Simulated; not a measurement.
Consider YSiB in the AlB2 type, space group P-6m2.

It takes space group P-6m2 (No. 187, hexagonal). The conventional cell has a = 3.561 Å, b = 3.561 Å, c = 4.115 Å, α = 90.00°, β = 90.00°, γ = 120.00°. Nearest to Y lie 6 B at 2.91 Å and 6 Si at 2.91 Å. Nearest to B lie 3 Si at 2.06 Å and 6 Y at 2.91 Å. Si has 3 B at 2.06 Å and 6 Y at 2.91 Å nearest. Farther neighbours are not listed.

```xyz
3
Lattice="3.5612 0.0000 0.0000 -1.7806 3.0841 0.0000 0.0000 0.0000 4.1150" Properties=species:S:1:pos:R:3 pbc="T T T"
Y     0.0000    0.0000    0.0000
B     0.0000    2.0560    2.0575
Si    1.7806    1.0280    2.0575
```

Level of theory: DFT PBE, scalar-relativistic, plane waves, PAW; PAW set soft_1. Settings: cutoff 420 eV, 6×6×4 k-mesh, Methfessel-Paxton occupations, smearing width 0.2 eV, 8×8×8 scattering mesh, electron occupations off, 2×2×2 q-mesh, PAW set soft 1. The resistivity is not converged: the component that moves most changes by 120 % between the two finest meshes at 300 K. The structure is a hand-built model.

The structure was built from a prototype and need not be the compound's stable phase.

Q: Predict the Eliashberg function α²F against phonon energy.

λ = 2∫α²F(ω)/ω dω weights soft modes most: the lower half of the spectrum holds 62 % of the area but 81 % of λ. The coupling constant from the curve is λ = 0.18; modes below 31.4 meV give half. The most distinct maxima of the Eliashberg function α²F (α²F) lie at 20.8, 36.7 and 79.0 meV, the highest at 79.0 meV.

The Eliashberg function α²F has structure finer than the step of the table below, so its rows give means over 2.5 meV, whole bins alone (the curve runs from 0.33 to 84.3 meV). Peaks (meV: height): α²F 20.82: 0.161, 36.68: 0.200, 78.98: 0.255; α²F tr 20.82: 0.175, 22.80: 0.127, 36.68: 0.191, 78.98: 0.265.

Table of Eliashberg function α²F by phonon energy; means over each step:

| phonon energy (meV) | α²F | α²F tr |
| --- | --- | --- |
| 2.5 | 0 | 0 |
| 5.0 | 6.5e-5 | 7.8e-5 |
| 7.5 | 4.0e-4 | 4.6e-4 |
| 10.0 | 0.00147 | 0.00149 |
| 12.5 | 0.00386 | 0.00350 |
| 15.0 | 0.0107 | 0.00970 |
| 17.5 | 0.0354 | 0.0352 |
| 20.0 | 0.135 | 0.141 |
| 22.5 | 0.103 | 0.104 |
| 25.0 | 0.0315 | 0.0309 |
| 27.5 | 0.0295 | 0.0280 |
| 30.0 | 0.0428 | 0.0402 |
| 32.5 | 0.0730 | 0.0750 |
| 35.0 | 0.112 | 0.110 |
| 37.5 | 0.147 | 0.137 |
| 40.0 | 0.0766 | 0.0725 |
| 42.5 | 0.0439 | 0.0426 |
| 45.0 | 0.00739 | 0.00842 |
| 47.5 | 0.00752 | 0.00852 |
| 50.0 | 0.0100 | 0.0113 |
| 52.5 | 0.0223 | 0.0245 |
| 55.0 | 0.00385 | 0.00418 |
| 57.5 | 0 | 0 |
| 60.0 | 0 | 0 |
| 62.5 | 0 | 0 |
| 65.0 | 0 | 0 |
| 67.5 | 0 | 0 |
| 70.0 | 0 | 0 |
| 72.5 | 5.5e-4 | 8.3e-4 |
| 75.0 | 0.0503 | 0.0632 |
| 77.5 | 0.0971 | 0.113 |
| 80.0 | 0.181 | 0.188 |
| 82.5 | 0.0667 | 0.0608 |

Measured cost: 25 s on 4 threads of AMD EPYC 9B14 (Zen 4), shared host (DFPT phonons and electron-phonon coupling, PBE, YSiB, 3 atoms, k-mesh 6×6×4, cutoff 420 eV, q-mesh 2×2×2, dense mesh 8×8×8).

[Logs are printed without paths, hosts, clocks, repeated set-up lines and the standing remarks that a program may print on its own settings, such as how far it seeks lower states.]

[Hosts, paths, dates, database ids (printed as entryN), source tags and the programs' standing remarks are cut or masked in the printed files.]
